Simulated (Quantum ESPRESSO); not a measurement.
# Na3TeBr (invented, antiperovskite type): band edges, effective masses and transport, part 2 of 6

How do electrons and holes move in Na3TeBr (invented, antiperovskite type)? Find the band edges, their curvature and the transport coefficients against doping.

Quantum ESPRESSO 7.5; DFT PBE, scalar-relativistic, plane waves, GBRV ultrasoft pseudopotentials.

So far, gap on the ground-state mesh (eV): step 2 (a first look on a coarse mesh) 2.03.

### 3. Relaxing the structure

Band edges move by tens of meV for each per cent of volume, so cell and ions are relaxed before anything is read from the bands.

The input, relax.in:

```
 &control
    calculation='vc-relax',
    prefix='x',
    outdir='./tmp',
    pseudo_dir='./pseudo',
    tprnfor=.true.,
    tstress=.true.,
    forc_conv_thr=2.0d-05,
    etot_conv_thr=1.0d-07,
    nstep=40,
 /
 &system
    ibrav=0,
    nat=5,
    ntyp=3,
    ecutwfc=45.0,
    ecutrho=270.0,
    occupations='fixed',
    nbnd=22,
 /
 &electrons
    conv_thr=1.0d-11,
    mixing_beta=0.7,
    electron_maxstep=100,
 /
 &ions
 /
 &cell
    press_conv_thr=0.1,
 /
ATOMIC_SPECIES
 Br     79.9040  Br.upf
 Te    127.6000  Te.upf
 Na     22.9898  Na.upf
CELL_PARAMETERS angstrom
     6.460000000    0.000000000    0.000000000
     0.000000000    6.460000000    0.000000000
     0.000000000    0.000000000    6.460000000
ATOMIC_POSITIONS crystal
 Br     0.000000000   0.000000000   0.000000000
 Te     0.500000000   0.500000000   0.500000000
 Na     0.500000000   0.500000000   0.000000000
 Na     0.500000000   0.000000000   0.500000000
 Na     0.000000000   0.500000000   0.500000000
K_POINTS automatic
 4 4 4 0 0 0
```

Launch:

```
> OMP_NUM_THREADS=1 mpirun -n 4 pw.x -nk 4 -in relax.in > relax.out
```

Output:

```text
[banner, memory and clock lines left out]
Program PWSCF v.7.5

     Message from routine setup:
     using ibrav=0 with symmetry is DISCOURAGED, use correct ibrav instead

     G-vector sticks info

     bravais-lattice index     =            0
     lattice parameter (alat)  =      12.2076  a.u.
     unit-cell volume          =    1819.2574 (a.u.)^3
     number of atoms/cell      =            5
     number of atomic types    =            3
     number of electrons       =        40.00
     number of Kohn-Sham states=           22
     kinetic-energy cutoff     =      45.0000  Ry
     charge density cutoff     =     270.0000  Ry
     scf convergence threshold =      1.0E-11
     mixing beta               =       0.7000
     number of iterations used =            8  plain     mixing
     energy convergence thresh.=      1.0E-07
     force convergence thresh. =      2.0E-05
     press convergence thresh. =      1.0E-01
     Exchange-correlation=  SLA  PW   PBX  PBC
                           (   1   4   3   4   0   0   0)
     nstep                     =           40

     celldm(1)=  12.207631  celldm(2)=   0.000000  celldm(3)=   0.000000
     celldm(4)=   0.000000  celldm(5)=   0.000000  celldm(6)=   0.000000

     crystal axes: (cart. coord. in units of alat)
               a(1) = (   1.000000   0.000000   0.000000 )
               a(2) = (   0.000000   1.000000   0.000000 )
               a(3) = (   0.000000   0.000000   1.000000 )

     reciprocal axes: (cart. coord. in units 2 pi/alat)
               b(1) = (  1.000000  0.000000  0.000000 )
               b(2) = (  0.000000  1.000000  0.000000 )
               b(3) = (  0.000000  0.000000  1.000000 )

     PseudoPot. # 1 for Br read from file:
     ./pseudo/Br.upf
     Pseudo is Ultrasoft + core correction, Zval =  7.0
     Using radial grid of  879 points,  6 beta functions with:
                l(1) =   0
                l(2) =   0
                l(3) =   1
                l(4) =   1
                l(5) =   2
                l(6) =   2
     Q(r) pseudized with  8 coefficients,  rinner =    1.100   1.100   1.100
                                                       1.100   1.100

     PseudoPot. # 2 for Te read from file:
     ./pseudo/Te.upf
     Pseudo is Ultrasoft + core correction, Zval =  6.0
     Using radial grid of  891 points,  5 beta functions with:
                l(1) =   0
                l(2) =   0
                l(3) =   1
                l(4) =   1
                l(5) =   2
     Q(r) pseudized with  6 coefficients,  rinner =    1.800   1.800   1.800
                                                       1.800   1.800

     PseudoPot. # 3 for Na read from file:
     ./pseudo/Na.upf
     Pseudo is Ultrasoft, Zval =  9.0
     Using radial grid of  819 points,  5 beta functions with:
                l(1) =   0
                l(2) =   0
                l(3) =   1
                l(4) =   1
                l(5) =   2
     Q(r) pseudized with  8 coefficients,  rinner =    1.250   1.250   1.250
                                                       1.250   1.250

     atomic species   valence    mass     pseudopotential
     Br                7.00    79.90400     Br( 1.00)
     Te                6.00   127.60000     Te( 1.00)
     Na                9.00    22.98980     Na( 1.00)

     48 Sym. Ops., with inversion, found

   Cartesian axes

     site n.     atom                  positions (alat units)
         1        Br     tau(   1) = (   0.0000000   0.0000000   0.0000000  )
         2        Te     tau(   2) = (   0.5000000   0.5000000   0.5000000  )
         3        Na     tau(   3) = (   0.5000000   0.5000000   0.0000000  )
         4        Na     tau(   4) = (   0.5000000   0.0000000   0.5000000  )
         5        Na     tau(   5) = (   0.0000000   0.5000000   0.5000000  )

     number of k points=    10
                       cart. coord. in units 2pi/alat
        k(    1) = (   0.0000000   0.0000000   0.0000000), wk =   0.0312500
        k(    2) = (   0.0000000   0.0000000   0.2500000), wk =   0.1875000
        k(    3) = (   0.0000000   0.0000000  -0.5000000), wk =   0.0937500
        k(    4) = (   0.0000000   0.2500000   0.2500000), wk =   0.3750000
        k(    5) = (   0.0000000   0.2500000  -0.5000000), wk =   0.3750000
        k(    6) = (   0.0000000  -0.5000000  -0.5000000), wk =   0.0937500
        k(    7) = (   0.2500000   0.2500000   0.2500000), wk =   0.2500000
        k(    8) = (   0.2500000   0.2500000  -0.5000000), wk =   0.3750000
        k(    9) = (   0.2500000  -0.5000000  -0.5000000), wk =   0.1875000
        k(   10) = (  -0.5000000  -0.5000000  -0.5000000), wk =   0.0312500

     Dense  grid:   136411 G-vectors     FFT dimensions: (  64,  64,  64)

     Smooth grid:    74125 G-vectors     FFT dimensions: (  54,  54,  54)

     Initial potential from superposition of free atoms

     starting charge      39.9809, renormalised to      40.0000
     Starting wfcs are   23 randomized atomic wfcs

     per-process dynamical memory:    97.2 Mb

     Self-consistent Calculation

     iteration #  1     ecut=    45.00 Ry     beta= 0.70
     Davidson diagonalization with overlap
     ethr =  1.00E-02,  avg # of iterations =  2.4

     Threshold (ethr) on eigenvalues was too large:
     Diagonalizing with lowered threshold

     Davidson diagonalization with overlap
     ethr =  8.43E-04,  avg # of iterations =  1.1

     total energy              =    -359.58029331 Ry
     estimated scf accuracy    <       0.32127772 Ry

     iteration #  2     ecut=    45.00 Ry     beta= 0.70
     Davidson diagonalization with overlap
     ethr =  8.03E-04,  avg # of iterations =  3.3

     total energy              =    -359.66942889 Ry
     estimated scf accuracy    <       0.12084590 Ry

     iteration #  3     ecut=    45.00 Ry     beta= 0.70
     Davidson diagonalization with overlap
     ethr =  3.02E-04,  avg # of iterations =  2.4

     total energy              =    -359.69230986 Ry
     estimated scf accuracy    <       0.00180433 Ry

     iteration #  4     ecut=    45.00 Ry     beta= 0.70
     Davidson diagonalization with overlap
     ethr =  4.51E-06,  avg # of iterations =  7.8

     total energy              =    -359.69297046 Ry
     estimated scf accuracy    <       0.00083575 Ry

     iteration #  5     ecut=    45.00 Ry     beta= 0.70
     Davidson diagonalization with overlap
     ethr =  2.09E-06,  avg # of iterations =  2.0

     total energy              =    -359.69293065 Ry
     estimated scf accuracy    <       0.00018568 Ry

     iteration #  6     ecut=    45.00 Ry     beta= 0.70
     Davidson diagonalization with overlap
[...]
PseudoPot. # 2 for Te read from file:
     ./pseudo/Te.upf
     Pseudo is Ultrasoft + core correction, Zval =  6.0
     Using radial grid of  891 points,  5 beta functions with:
[...]
l(3) =   1
                l(4) =   1
                l(5) =   2
     Q(r) pseudized with  6 coefficients,  rinner =    1.800   1.800   1.800
                                                       1.800   1.800

     PseudoPot. # 3 for Na read from file:
     ./pseudo/Na.upf
     Pseudo is Ultrasoft, Zval =  9.0
     Using radial grid of  819 points,  5 beta functions with:
                l(1) =   0
                l(2) =   0
                l(3) =   1
                l(4) =   1
                l(5) =   2
     Q(r) pseudized with  8 coefficients,  rinner =    1.250   1.250   1.250
                                                       1.250   1.250

     atomic species   valence    mass     pseudopotential
     Br                7.00    79.90400     Br( 1.00)
     Te                6.00   127.60000     Te( 1.00)
     Na                9.00    22.98980     Na( 1.00)

     48 Sym. Ops., with inversion, found

   Cartesian axes

     site n.     atom                  positions (alat units)
         1        Br     tau(   1) = (   0.0000000   0.0000000   0.0000000  )
         2        Te     tau(   2) = (   0.4515099   0.4515099   0.4515099  )
         3        Na     tau(   3) = (   0.4515099   0.4515099   0.0000000  )
         4        Na     tau(   4) = (   0.4515099   0.0000000   0.4515099  )
         5        Na     tau(   5) = (   0.0000000   0.4515099   0.4515099  )

     number of k points=    10
                       cart. coord. in units 2pi/alat
        k(    1) = (   0.0000000   0.0000000   0.0000000), wk =   0.0312500
        k(    2) = (   0.0000000   0.0000000   0.2768489), wk =   0.1875000
        k(    3) = (   0.0000000   0.0000000  -0.5536977), wk =   0.0937500
        k(    4) = (   0.0000000   0.2768489   0.2768489), wk =   0.3750000
        k(    5) = (   0.0000000   0.2768489  -0.5536977), wk =   0.3750000
        k(    6) = (   0.0000000  -0.5536977  -0.5536977), wk =   0.0937500
        k(    7) = (   0.2768489   0.2768489   0.2768489), wk =   0.2500000
        k(    8) = (   0.2768489   0.2768489  -0.5536977), wk =   0.3750000
        k(    9) = (   0.2768489  -0.5536977  -0.5536977), wk =   0.1875000
        k(   10) = (  -0.5536977  -0.5536977  -0.5536977), wk =   0.0312500

     Dense  grid:   100377 G-vectors     FFT dimensions: (  60,  60,  60)

     Smooth grid:    54795 G-vectors     FFT dimensions: (  48,  48,  48)

     Initial potential from superposition of free atoms

     starting charge      39.9809, renormalised to      40.0000
     Starting wfcs are   23 randomized atomic wfcs

     per-process dynamical memory:    76.6 Mb

     Self-consistent Calculation

[...]
total energy              =    -359.73659330 Ry
[...]
iteration #  6     ecut=    45.00 Ry     beta= 0.70
     Davidson diagonalization with overlap
     ethr =  8.89E-08,  avg # of iterations =  3.0

     total energy              =    -359.73660507 Ry
     estimated scf accuracy    <       0.00000193 Ry

     iteration #  7     ecut=    45.00 Ry     beta= 0.70
     Davidson diagonalization with overlap
     ethr =  4.81E-09,  avg # of iterations =  3.1

     total energy              =    -359.73660570 Ry
     estimated scf accuracy    <       0.00000013 Ry

     iteration #  8     ecut=    45.00 Ry     beta= 0.70
     Davidson diagonalization with overlap
     ethr =  3.13E-10,  avg # of iterations =  3.8

     total energy              =    -359.73660574 Ry
     estimated scf accuracy    <       0.00000002 Ry

     iteration #  9     ecut=    45.00 Ry     beta= 0.70
     Davidson diagonalization with overlap
     ethr =  5.54E-11,  avg # of iterations =  2.5

     total energy              =    -359.73660575 Ry
     estimated scf accuracy    <          2.1E-09 Ry

     iteration # 10     ecut=    45.00 Ry     beta= 0.70
     Davidson diagonalization with overlap
     ethr =  5.29E-12,  avg # of iterations =  2.6

     total energy              =    -359.73660575 Ry
     estimated scf accuracy    <          1.4E-10 Ry

     iteration # 11     ecut=    45.00 Ry     beta= 0.70
     Davidson diagonalization with overlap
     ethr =  3.43E-13,  avg # of iterations =  3.3

     total energy              =    -359.73660575 Ry
     estimated scf accuracy    <          2.0E-12 Ry

     iteration # 12     ecut=    45.00 Ry     beta= 0.70
     Davidson diagonalization with overlap
     ethr =  1.00E-13,  avg # of iterations =  1.3

     total energy              =    -359.73660575 Ry
     estimated scf accuracy    <          2.0E-13 Ry

     iteration # 13     ecut=    45.00 Ry     beta= 0.70
     Davidson diagonalization with overlap
     ethr =  1.00E-13,  avg # of iterations =  1.0

     End of self-consistent calculation

          k = 0.0000 0.0000 0.0000 (  6859 PWs)   bands (ev):

[...]
k = 0.0000 0.0000 0.2768 (  6808 PWs)   bands (ev):

[...]
k = 0.0000 0.0000-0.5537 (  6848 PWs)   bands (ev):

[...]
k = 0.0000 0.2768 0.2768 (  6823 PWs)   bands (ev):

[...]
k = 0.0000 0.2768-0.5537 (  6838 PWs)   bands (ev):

[...]
k = 0.0000-0.5537-0.5537 (  6872 PWs)   bands (ev):

[...]
-0.5398  -0.2132  -0.1852  -0.1852   3.8239   4.2221

          k = 0.2768 0.2768 0.2768 (  6809 PWs)   bands (ev):

   -51.0628 -51.0626 -51.0626 -22.9997 -22.9992 -22.9992 -22.9962 -22.9962
   -22.9957 -22.9634 -22.9537 -22.9537 -12.3525  -8.7314  -0.9142  -0.9049
    -0.9049  -0.3058  -0.2641  -0.2641   3.9114   5.2401

          k = 0.2768 0.2768-0.5537 (  6834 PWs)   bands (ev):

   -51.0627 -51.0626 -51.0626 -23.0001 -22.9998 -22.9993 -22.9961 -22.9955
   -22.9952 -22.9654 -22.9537 -22.9522 -12.3509  -8.7078  -1.0949  -1.0340
    -0.6611  -0.5227  -0.3071  -0.1975   4.3603   4.7512

          k = 0.2768-0.5537-0.5537 (  6832 PWs)   bands (ev):

   -51.0626 -51.0626 -51.0626 -23.0009 -22.9999 -22.9999 -22.9954 -22.9954
   -22.9944 -22.9677 -22.9531 -22.9509 -12.3495  -8.6838  -1.1118  -1.1118
    -0.6503  -0.5052  -0.3582  -0.3582   4.3026   5.0642

          k =-0.5537-0.5537-0.5537 (  6776 PWs)   bands (ev):

   -51.0626 -51.0626 -51.0626 -23.0009 -23.0009 -23.0009 -22.9944 -22.9944
   -22.9944 -22.9703 -22.9509 -22.9509 -12.3482  -8.6601  -0.7526  -0.7526
    -0.7526  -0.7510  -0.7510  -0.7510   4.9669   4.9669

     highest occupied, lowest unoccupied level (ev):    -0.0487    2.3589

!    total energy              =    -359.73660575 Ry
     estimated scf accuracy    <          2.0E-14 Ry

     The total energy is the sum of the following terms:
     one-electron contribution =    -286.64486371 Ry
     hartree contribution      =     149.64760414 Ry
     xc contribution           =     -83.73226349 Ry
     ewald contribution        =    -139.00708268 Ry

     convergence has been achieved in  13 iterations

     Forces acting on atoms (cartesian axes, Ry/au):

     atom    1 type  1   force =     0.00000000    0.00000000    0.00000000
     atom    2 type  2   force =     0.00000000    0.00000000    0.00000000
     atom    3 type  3   force =     0.00000000    0.00000000    0.00000000
     atom    4 type  3   force =     0.00000000    0.00000000    0.00000000
     atom    5 type  3   force =     0.00000000    0.00000000    0.00000000

     Total force =     0.000000     Total SCF correction =     0.000000

     Computing stress (Cartesian axis) and pressure

          total   stress  (Ry/bohr**3)                   (kbar)     P=       -0.25
  -0.00000169   0.00000000   0.00000000           -0.25        0.00        0.00
   0.00000000  -0.00000169   0.00000000            0.00       -0.25        0.00
   0.00000000   0.00000000  -0.00000169            0.00        0.00       -0.25

     XML data file, charge density, pseudopotentials, collected wavefunctions
```

Elapsed: 7.1 min, on 4 MPI ranks of Arm Neoverse N1, shared host; peak memory 0.26 GiB; 28 min of CPU time.

The steps of the relaxation:

```
step  energy less that of the first step (eV)  largest force (eV/Å)  volume (Å³)
   1                                   0.0000                0.0000       269.59
   2                                  -0.0365                0.0000       266.75
   3                                  -0.0898                0.0000       262.53
   4                                  -0.1665                0.0000       256.28
   5                                  -0.2729                0.0000       247.10
   6                                  -0.4102                0.0000       233.74
   7                                  -0.5532                0.0000       214.61
   8                                  -0.5940                0.0000       193.71
   9                                  -0.5988                0.0000       199.13
  10                                  -0.5989                0.0000       198.54
  11                                  -0.5989                0.0000       198.51
  12                                  -0.5933                0.0000       198.51
```

```
conventional cell, symmetrised  before  after   change
                         a (Å)   6.460  5.834   -9.7 %
                         b (Å)   6.460  5.834   -9.7 %
                         c (Å)   6.460  5.834   -9.7 %
              volume (Å³/atom)   53.92  39.70  -26.4 %
```

Final coordinates:

```xyz
5
Lattice="5.8335 0.0000 0.0000 0.0000 5.8335 0.0000 0.0000 0.0000 5.8335" Properties=species:S:1:pos:R:3 pbc="T T T"
Br    0.0000    0.0000    0.0000
Te    2.9168    2.9168    2.9168
Na    2.9168    2.9168    0.0000
Na    2.9168    0.0000    2.9168
Na    0.0000    2.9168    2.9168
```

This step gave:

```
free energy                  : -4894.4659 eV
energy per atom              : -978.8932 eV
volume per atom              : 39.70 Å³
pressure                     : -0.02500 GPa
gap on the ground-state mesh : 2.408 eV
```

The cell shrank by 26.4 % in volume.

(Continued in part 3 of 6.)

[Launcher and loader lines and one remark on files are left out of these logs.]

[Logs are printed without paths, hosts, clocks, repeated set-up lines and the standing remarks that a program may print on its own settings, such as how far it seeks lower states.]

[Hosts, paths, dates, database ids (printed as entryN), source tags and the programs' standing remarks are cut or masked in the printed files.]
